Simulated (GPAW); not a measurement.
Computed results, one entry a study. Some values are withheld and marked by numbers in brackets.

```
Screening of a field by 2H-WSeTe monolayer
1.0
     3.43259    0.00000    0.00000
    -1.71630    2.97272    0.00000
     0.00000    0.00000   21.49550
Te W Se
1 1 1
Direct
  0.33333 0.66667 0.41869
  0.00000 0.00000 0.50566
  0.33333 0.66667 0.58131
# method: GPAW, PAW setups; slab in vacuum (and 2 further levels or steps)
# program: GPAW 26.7.0
# settings of one run: mode pw, cutoff 400 eV, PBE, k mesh (9, 9), fermi-dirac smearing, smearing width 0.05 eV, nbands 160, dipole on, probe 6.8 Å, vac 9 Å
# cost: 10 runs, 23 min in all on 1 thread of Arm Neoverse N1, shared host (the runs of this entry)
# notes: The levels nearest the Fermi level on the mesh lie 1.36 eV apart, so the slab is gapped there: the smearing puts the Fermi level inside the gap, and from either face the ionisation energy is the work function plus 0.68 eV. Both are Kohn-Sham levels on the mesh, and semilocal gaps are too small, so the affinity tends to come out too large and the ionisation energy too small. The relaxation of atoms and cell ran in a fully periodic cell without the dipole layer, so the atoms of this polar layer felt a small spurious field. The layer’s cell and atoms come from the relaxation; spin-orbit coupling and temperature are left out.
# work function, upper and lower face (Fermi level placed in the gap by the smearing): 4.603 and 3.923 eV
# ionisation energy from the upper face (highest filled level on the mesh): 5.28 eV
# electron affinity from the upper face (lowest empty Kohn-Sham level on the mesh): 3.92 eV
# dipole along the normal: -0.0386 e Å
# induced dipole per field: [1]
# out-of-plane polarisability per area, α/(ε0 A): 5.93 Å
```

Q: Give the missing entries.

[1] induced dipole per field (2H-WSeTe monolayer): 0.335 e Å per V/Å. The field induces 0.335 e Å per V/Å, a polarisable thickness α/(ε0 A) of 5.93 Å beside 3.50 Å between the outermost nuclei. A perfect conductor would give the distance between its two image planes; a dielectric of thickness t gives t(1 - 1/ε).

[Logs are printed without paths, hosts, clocks, repeated set-up lines and the standing remarks that a program may print on its own settings, such as how far it seeks lower states.]

[Hosts, paths, dates, database ids (printed as entryN), source tags and the programs' standing remarks are cut or masked in the printed files.]
